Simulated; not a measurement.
# λ, α²F and ρ(T) of Ce2In8Pt (P4/mmm), part 2 of 4

Wanted: the electron–phonon coupling λ, α²F(ω) and the phonon-limited resistivity of Ce2In8Pt (P4/mmm), on meshes from cheap to dear.

DFT PBEsol, scalar-relativistic, plane waves, PAW, the trivalent lanthanide norm-conserving with 4f in the core; PAW set nc+soft_1.

So far. Step 2 (Relaxing cell and atoms): The largest force is now 9.8e-4 eV/Å and the largest stress component 0.014 GPa. Step 3 (Relaxing tightly for phonons): The largest force is now 6.4e-4 eV/Å and the largest stress component 0.0016 GPa, small enough for phonons. The relaxed cell has a = 4.684, c = 12.195 Å (conventional setting).

## 4. Lattice stability: q 2×2×1, k 4×4×2

Couplings are defined for a stable lattice alone, so phonons come first.

input.yaml reads:

```yaml
crystal:
  lattice:
    - [4.6839864556, 0.0, 0.0]
    - [0.0, 4.6839864556, 0.0]
    - [0.0, 0.0, 12.1947339726]
  atoms:
    - { symbol: Ce, position: [0.0, 0.0, 0.6922112754] }
    - { symbol: Ce, position: [0.0, 0.0, 0.3077887246] }
    - { symbol: In, position: [0.5, 0.0, 0.8774444951] }
    - { symbol: In, position: [0.0, 0.5, 0.8774444951] }
    - { symbol: In, position: [0.5, 0.0, 0.1225555049] }
    - { symbol: In, position: [0.0, 0.5, 0.1225555049] }
    - { symbol: In, position: [0.5, 0.0, 0.5] }
    - { symbol: In, position: [0.0, 0.5, 0.5] }
    - { symbol: In, position: [0.5, 0.5, 0.6919258206] }
    - { symbol: In, position: [0.5, 0.5, 0.3080741794] }
    - { symbol: Pt, position: [0.0, 0.0, 0.0] }
kpoints:
  mp_grid: { grid: [4, 4, 2] }
hamiltonian:
  xc: pbesol
  pseudopotentials:
    kind: paw
    paw:
      Ce: "pseudopotentials/pbe/nc/lanthanide_3plus/Ce.nc.paw"
      folder: soft_1
    xc_functional: pbe
scf:
  occupations: { method: methfessel_paxton, width: 0.2 }
output:
  eigenvalues: true
phonons:
  method: dfpt
  qmesh: [2, 2, 1]
  temperatures: { t_max: 1000, t_step: 50 }
  qpath:
    path:
      - [[0.0, 0.0, 0.0], [0.0, 0.5, 0.0], [0.5, 0.5, 0.0], [0.0, 0.0, 0.0], [0.0, 0.0, 0.5], [0.0, 0.5, 0.5], [0.5, 0.5, 0.5], [0.0, 0.0, 0.5]]
      - [[0.0, 0.5, 0.0], [0.0, 0.5, 0.5]]
      - [[0.5, 0.5, 0.0], [0.5, 0.5, 0.5]]
    npoints: 10
```

On the command line:

```
> dft run input.yaml --threads 8 --pin off --max-ram 20480MiB --backend cpu --events-out ev --progress --plain --runs-dir out
```

Numbers of over 12 decimals in the logs are rounded to 6 here.

The program printed:

```text
[...]
Crystal: 11 atoms, lattice volume = 267.549 Å³
Basis set: ecut = 653.07327 eV, 10159 PW (Γ), exchange–correlation on 80×80×216 points (8 copies of the dense FFT grid, shifted against one another)
Bands: 87, of which v1, the nominal top of the filled ones, is band 72 counted from 1 (71 counted from 0)
Symmetry: 16 space group operations
k-points: 12 of 32
[...]
SCF iter   1: F=—  HF=-58580.609033 eV  |F-HF|=—  |Δ(HF+E_count)|=         —  Δρ=2.26e-1  dr2=9.93e2  ethr=3.10e-3  ⟨swp⟩=6.4  Hψ=3912  notcnv=0
[...]
SCF iter  16: F=-58536.024519 eV  HF=-58536.024519 eV  |F-HF|=7.28e-12  |Δ(HF+E_count)|=  7.28e-12  S|Δr|=    0.00e0  Δρ=3.95e-8  dr2=4.79e-12  ethr=1.00e-12  ⟨swp⟩=13.8  Hψ=6327  notcnv=0
SCF 1 converged in 16 iterations: F = -58536.024519 eV  dr2 = 4.79e-12
[...]
phonons: the bands overlap, so this run is a metal and interpolates without the dipole-dipole term. If the crystal is really an insulator or semiconductor, its LO-TO splitting is missing
NSCF: frozen V_eff on 12 k-points
[...]
DFPT response loops at q = (0, 0, 0) (fractional): preconditioner auto → Kerker (q_TF=auto, 2.461 Å⁻¹) (partly filled bands, converged f_vac=0.004); β = 1.00, the filter's whole step (`scf.mixing.beta` (0.50) is not read by the response loops under this deck's `scf.mixing.preconditioner`; to damp them name `kerker` or `kerker_dos`, under which they read `scf.mixing.beta`, and type it under 1.00, their step now; both keys bind the ground state too); Anderson in place of MSR1; while a model of the screening serves, it and β = 1 on shorter waves in the place of filter and β
[...]
SCF converged after 16 iterations
Stability not checked: this state was not tested for a lower state beside it, because cold or Methfessel-Paxton smearing, or corrected tetrahedra, fill the levels in a way that the test cannot read (fill_not_monotonic; see scf.lower_state_search)
Free energy (F): -58536.024519 eV
[...]
Internal energy: -58535.990223 eV  (E = F + TS)
E sigma→0 (E₀):  -58536.015945 eV
Entropy (-TS):   -0.034295 eV (-3.118 meV/atom)
Fermi energy:    12.547884 eV
[...]
--- Band table (eV; the first three rows and the last of 12) ---
  k-point 0: bands = [... 68 lower, 11.6593, 11.9773, 12.2837, 12.7548, 12.7548, 13.2427, 14.2484, 14.2484, ... 11 higher]
  k-point 1: bands = [... 68 lower, 11.1630, 11.2055, 12.6672, 12.6672, 13.1391, 13.9334, 14.1060, 14.1289, ... 11 higher]
  k-point 2: bands = [... 68 lower, 11.4236, 11.8249, 12.0776, 12.5032, 12.9551, 13.3475, 13.6076, 13.6740, ... 11 higher]
  k-point 11: bands = [... 68 lower, 10.8044, 10.8147, 10.8147, 11.2278, 11.6642, 11.6642, 13.3545, 15.0454, ... 11 higher]
--- Phonons (Γ-DFPT): 12 representative perturbations + reference (Σ response iterations 61) ---
  ASR residual: 1.234e-4 → 0.000e0 eV/Å²; symmetrization residual: 1.842e-5 eV/Å²
  ASR residual per site (eV/Å²): 3.12e-5 3.12e-5 1.06e-4 1.06e-4 1.06e-4 1.06e-4 1.23e-4 1.23e-4 5.00e-5 5.00e-5 1.06e-4
  Γ frequencies (cm⁻¹): 0.00 0.00 0.00 45.33 45.33 50.66 50.66 74.52 75.14 75.14 75.95 78.63 78.63 80.66 81.72 81.72 92.80 99.35 103.34 104.06 104.06 117.90 124.51 124.51 140.02 141.02 141.02 149.36 154.30 154.30 161.54 168.48 168.48
--- Phonons (arbitrary-q DFPT): 3 irreducible q on the 2×2×1 mesh ---
  q = [0.0000, 0.0000, 0.0000] (star 1, of the zone-centre solve; hermiticity 4.77e-6, symmetrization 2.96e-12): -0.00 0.00 0.00 45.33 45.33 50.66 50.66 74.52 75.14 75.14 75.95 78.63 78.63 80.66 81.72 81.72 92.80 99.35 103.34 104.06 104.06 117.90 124.51 124.51 140.02 141.02 141.02 149.36 154.30 154.30 161.54 168.48 168.48
  q = [0.0000, -0.5000, 0.0000] (star 2, 21 solved perturbations in 306 linear systems a pass and spin channel, the states on 18 of 32 k-point pairs; hermiticity 1.09e-5, symmetrization 3.40e-13): 43.08 45.56 50.95 54.56 57.27 65.25 67.94 71.68 74.37 75.59 76.50 77.67 79.44 80.63 87.49 88.92 96.99 97.20 103.08 103.83 107.54 107.58 114.41 115.90 126.21 132.01 135.11 143.09 154.18 154.22 156.31 158.70 163.06
[...]
sum rule: each row above includes the acoustic sum rule's correction from the zone centre's row sums; it moved no ω² by more than (0.54 cm⁻¹)²
  mesh force constants: q→R imaginary residual 1.08e-17; ASR residual 1.234e-4 → 0.000e0 eV/Å²; symmetrization residual 4.441e-15 eV/Å²
  interpolated dispersion: 93 rows × 33 modes
  density of states and harmonic sums: on the 14×14×5 q-mesh, interpolated from the force constants of a 2×2×1 supercell (no non-analytic term)
  largest difference from the sums on the solved wave vectors: F 1.99e-1 eV, S 2.64e-4 and C_V 6.44e-5 eV/K
  zero-point energy: 0.201402 eV/cell   skipped modes (ω ≤ 0): 3   left out of the sums: 9.28e-5 of the cell's modes: C_V's classical limit lies that fraction below 3 k_B per atom; for a crystal, a wire or a layer, F and S can be off by more, and a phonons.interpolated_qmesh denser along its periods is the remedy for the sampling
```

Run time: 16 min. Hardware: 8 threads of Arm Neoverse V1, shared host; peak memory 10 GiB.

The column dr2 measures how far the density is from self-consistency, as an energy; F and HF (Harris–Foulkes) agree once it is small.

Numbers from this step:

* zero point energy: 0.2014 eV/cell
* share of imaginary modes in the plain interpolation between solved wavevectors: 0
* highest frequency, solved or plainly interpolated: 177.3 cm⁻¹
* Debye temperature (second moment): 196 K

Solved on the 2×2×1 mesh alone; all other wavevectors are interpolated, and an axis with one point has no dispersion of its own. The phonon branches at the labelled points (cm⁻¹):

```csv
point,branch 1,branch 2,branch 3,branch 4,branch 30,branch 31,branch 32,branch 33
Γ,0,0,0,45,154,162,168,168
halfway,32,34,47,51,155,158,164,166
X,43,46,51,55,154,156,159,163
halfway,37,45,50,53,159,160,169,172
M,20,33,37,44,164,164,176,177
halfway,40,46,46,50,157,159,164,170
Γ,0,0,0,45,154,162,168,168
halfway,13,13,22,37,156,163,168,168
Z,24,24,26,26,157,165,168,168
halfway,32,38,45,46,152,158,165,166
R,35,48,50,61,154,157,160,163
halfway,32,49,49,52,159,162,169,172
A,20,34,36,42,165,165,176,177
halfway,41,41,46,48,157,158,162,171
Z,24,24,26,26,157,165,168,168
jump to X,43,46,51,55,154,156,159,163
halfway,38,47,50,57,154,157,159,163
R,35,48,50,61,154,157,160,163
jump to M,20,33,37,44,164,164,176,177
halfway,20,33,37,43,164,164,176,177
A,20,34,36,42,165,165,176,177
```

Among the solved wavevectors the lowest mode, translations apart, is 20.2 cm⁻¹, so these are real on this k mesh.

## 5. Resistivity: q 2×2×1, k 4×4×2, scattering 8×8×8

The cheapest meshes give a first estimate and the cost of a run.

input.yaml: that of step 4 with these lines changed.

```diff
@@ -41 +41,6 @@
     npoints: 10
+  electrical_resistivity:
+    mesh: [8, 8, 8]
+    temperatures: [20.0, 50.0, 80.0, 100.0, 150.0, 200.0, 273.0, 300.0, 400.0, 500.0, 600.0, 800.0]
+  superconductivity: { mesh: [8, 8, 8], eliashberg_equations: false }
+  electron_occupations: "off"
```

The program printed:

```text
[...]
Crystal: 11 atoms, lattice volume = 267.549 Å³
Basis set: ecut = 653.07327 eV, 10159 PW (Γ), exchange–correlation on 80×80×216 points (8 copies of the dense FFT grid, shifted against one another)
Bands: 87, of which v1, the nominal top of the filled ones, is band 72 counted from 1 (71 counted from 0)
Symmetry: 16 space group operations
k-points: 12 of 32
[...]
SCF iter   1: F=—  HF=-58580.609033 eV  |F-HF|=—  |Δ(HF+E_count)|=         —  Δρ=2.26e-1  dr2=9.93e2  ethr=3.10e-3  ⟨swp⟩=6.4  Hψ=3912  notcnv=0
[...]
SCF iter  16: F=-58536.024519 eV  HF=-58536.024519 eV  |F-HF|=7.28e-12  |Δ(HF+E_count)|=  7.28e-12  S|Δr|=    0.00e0  Δρ=3.95e-8  dr2=4.79e-12  ethr=1.00e-12  ⟨swp⟩=13.8  Hψ=6327  notcnv=0
SCF 1 converged in 16 iterations: F = -58536.024519 eV  dr2 = 4.79e-12
[...]
SCF iter   1: F=—  HF=-58580.609033 eV  |F-HF|=—  |Δ(HF+E_count)|=         —  Δρ=2.26e-1  dr2=9.93e2  ethr=3.10e-3  ⟨swp⟩=6.4  Hψ=3912  notcnv=0
[...]
SCF iter  16: F=-58536.024519 eV  HF=-58536.024519 eV  |F-HF|=7.28e-12  |Δ(HF+E_count)|=  7.28e-12  S|Δr|=    0.00e0  Δρ=3.94e-8  dr2=4.78e-12  ethr=1.00e-12  ⟨swp⟩=2.1  Hψ=2882  notcnv=0
SCF 2 converged in 16 iterations: F = -58536.024519 eV  dr2 = 4.78e-12
[...]
SCF converged after 16 iterations
[...]
Free energy (F): -58536.024519 eV
[...]
Internal energy: -58535.990223 eV  (E = F + TS)
E sigma→0 (E₀):  -58536.015945 eV
Entropy (-TS):   -0.034295 eV (-3.118 meV/atom)
Fermi energy:    12.547884 eV
[...]
--- Band table (eV; the first three rows and the last of 12) ---
  k-point 0: bands = [... 68 lower, 11.6593, 11.9773, 12.2837, 12.7548, 12.7548, 13.2427, 14.2484, 14.2484, ... 11 higher]
  k-point 1: bands = [... 68 lower, 11.1630, 11.2055, 12.6672, 12.6672, 13.1391, 13.9334, 14.1060, 14.1289, ... 11 higher]
  k-point 2: bands = [... 68 lower, 11.4236, 11.8249, 12.0776, 12.5032, 12.9551, 13.3475, 13.6076, 13.6740, ... 11 higher]
  k-point 11: bands = [... 68 lower, 10.8044, 10.8147, 10.8147, 11.2278, 11.6642, 11.6642, 13.3545, 15.0454, ... 11 higher]
[...]
ASR residual: 1.271e-5 → 0.000e0 eV/Å²; symmetrization residual: 2.755e-7 eV/Å²
[...]
--- Phonons (arbitrary-q DFPT): 3 irreducible q on the 2×2×1 mesh ---
[...]
interpolated dispersion: 93 rows × 33 modes
[...]
--- Electrical resistivity: potentials and phonons of a 2×2×1 supercell ---
  scattering by harmonic phonons alone, with no dipole-dipole term; scattering by other electrons, impurities, surfaces and spin disorder is left out, and so is spin–orbit coupling
  the resistivity is that of a variational response, whose dependence on the energy is improved iteratively
  at the Fermi level of each mesh (of a tensor a third of its trace):
           mesh   spin    states/(eV spin)  plasma energy (eV)         λ      λ_tr    ħω_log (meV)
          8×8×8                     1.8807              4.5438    0.3960    0.4058           9.030
          4×4×4                     7.2709              4.3824    1.6285    1.7474           8.547
  resistivity on the deck's mesh, µΩ·cm:
     T (K)       trace/3  mesh converged            xx            yy            zz    lowest order   relaxation time
     20.00     2.5997e-1              no     2.0435e-1     2.0435e-1     3.7120e-1       3.5588e-1         2.6063e-1
     50.00      2.5913e0              no      2.0655e0      2.0655e0      3.6430e0        2.8312e0          2.5418e0
     80.00      5.5464e0              no      4.3841e0      4.3841e0      7.8709e0        5.7629e0          5.4440e0
    100.00      7.4871e0              no      5.8924e0      5.8924e0      1.0677e1        7.6993e0          7.3559e0
    150.00      1.2218e1              no      9.5391e0      9.5391e0      1.7575e1        1.2476e1          1.2021e1
    200.00      1.6912e1              no      1.3129e1      1.3129e1      2.4478e1        1.7261e1          1.6652e1
    273.00      2.3806e1              no      1.8368e1      1.8368e1      3.4681e1        2.4313e1          2.3454e1
    300.00      2.6365e1              no      2.0308e1      2.0308e1      3.8479e1        2.6934e1          2.5978e1
    400.00      3.5836e1              no      2.7473e1      2.7473e1      5.2562e1        3.6630e1          3.5314e1
    500.00      4.5200e1              no      3.4562e1      3.4562e1      6.6474e1        4.6235e1          4.4536e1
    600.00      5.4414e1              no      4.1568e1      4.1568e1      8.0107e1        5.5707e1          5.3600e1
    800.00      7.2421e1              no      5.5409e1      5.5409e1      1.0645e2        7.4268e1          7.1289e1
  mean free path at 20 K (of a tensor a third of its trace): 987 nm by what each carries, 788 by the Fermi surface alone
  Hall coefficient in a weak field at 20 K (a third of the trace): 4.902e-10 m³/C (how far it moves between the two finest meshes is not known); by each state's relaxation time: 4.880e-10 m³/C; by a constant relaxation time: 3.064e-10 m³/C
[...]
the resistivity times a path that all electrons share, by the Fermi surface of the deck's mesh alone (a third of the trace): 2.035e-15 Ω·m²
  not converged in the mesh (λ; λ_tr; the resistivity at 20 K by 178.88 %; the resistivity at 50 K by 152.79 %; the resistivity at 80 K by 133.10 %; the resistivity at 100 K by 119.31 %; the resistivity at 150 K by 96.13 %; the resistivity at 200 K by 83.90 %; the resistivity at 273 K by 74.62 %; the resistivity at 300 K by 72.48 %; the resistivity at 400 K by 67.83 %; the resistivity at 500 K by 65.64 %; the resisti [...]
  vibrations of 4 cells: unjudged by the run; compare a larger repeat
  the changes of the potential over all sites missed a rigid shift's by 0.00 % (the site terms' by 0.02 %)
  between the force constants' wavevectors the phonons are obtained by Fourier interpolation alone: phonons.electron_occupations is off
--- Superconductivity: potentials and phonons of a 2×2×1 supercell ---
  pairing by harmonic phonons, in the closed forms alone; spin fluctuations are left out, and so is spin–orbit coupling
           mesh         λ    ħω_log (meV)  μ* declared at (meV)
          8×8×8    0.3960           9.030               10.950
          4×4×4    1.6285           8.547               10.393
  λ by the species' shares of the modes' patterns: Ce 0.0623, In 0.2961, Pt 0.0375
  transition temperature on the deck's mesh (K), isotropic and anisotropic, restricted to the Fermi surface (FSR) and over the full bandwidth (FBW), and the last with the density of states resolved in a narrower window:
        μ*   McMillan   Allen–Dynes      iso. FSR      iso. FBW    aniso. FSR    aniso. FBW  narrow window
      0.08      0.651         0.662             -             -             -             -              -
      0.10      0.415         0.421             -             -             -             -              -
      0.12      0.242         0.245             -             -             -             -              -
      0.13      0.177         0.179             -             -             -             -              -
      0.14      0.125         0.126             -             -             -             -              -
      0.16      0.054         0.055             -             -             -             -              -
      0.20      0.004         0.004             -             -             -             -              -
  not judged without the Eliashberg equations: between neighbouring meshes, the two finest first, λ moves by 311.27 %
  vibrations of 4 cells: unjudged by the run; compare a larger repeat
[...]
```

Wall time 28 min (8 threads); peak memory 10 GiB.

Numbers from this step:

* resistivity at 300 K: 26.36 μΩ cm, mean of the axes
* coupling constant λ: 0.396
* density of states at the Fermi level: 1.881 states/eV a spin and cell
* log mean phonon energy ħω_log: 9.03 meV
* transport coupling constant λ_tr: 0.418, 0.418, 0.3814 (xx, yy, zz)
* Drude plasma energy: 4.967, 4.967, 3.548 eV (xx, yy, zz)
* resistivity times mean free path: 16.35, 16.35, 28.33 × 10⁻¹⁶ Ω m² (xx, yy, zz)
* second-moment phonon energy ħω₂: 10.95 meV

Some points of the scattering mesh along the symmetry lines, up to three branches each (those of largest λ), at most 39 rows; the frequencies are those of the scattering step, which can differ from the solved and plainly interpolated ones; single rows converge slowly. Mode couplings:

```csv
q1,q2,q3,branch,ħω (meV),λ_q,half width (meV)
0.5,0.5,0,1,2.5,0.0908,0.00335
0.5,0.5,0,4,5.39,0.0853,0.0146
0.5,0.5,0,6,7.29,0.159,0.0498
0,0,0.375,1,2.34,0.0359,0.00116
0,0,0.375,2,2.34,0.0359,0.00116
0,0,0.375,14,9.95,0.0514,0.0301
0.375,0.5,0.5,1,3.2,0.0459,0.00278
0.375,0.5,0.5,2,4.83,0.023,0.00318
0.375,0.5,0.5,6,7.72,0.0538,0.0189
0,0.5,0.125,1,5.16,0.037,0.00582
0,0.5,0.125,4,6.82,0.0467,0.0128
0,0.5,0.125,5,7.29,0.0666,0.0209
0.5,0.5,0.5,1,2.43,0.0672,0.00235
0.5,0.5,0.5,6,7.52,0.0937,0.0313
0.5,0.5,0.5,12,10.28,0.0347,0.0217
```

By its own test the run is not converged in the mesh. λ = 0.396 and 26.4 μΩ cm at 300 K. The run's own test puts 72 % between its two finest meshes on the component of the resistivity at 300 K that moves most, so it is not converged. By the run's own test λ moves by 311 % between its two finest scattering meshes.

[end of part 2 of 4]

[Logs are printed without paths, hosts, clocks, repeated set-up lines and the standing remarks that a program may print on its own settings, such as how far it seeks lower states.]

[Hosts, paths, dates, database ids (printed as entryN), source tags and the programs' standing remarks are cut or masked in the printed files.]
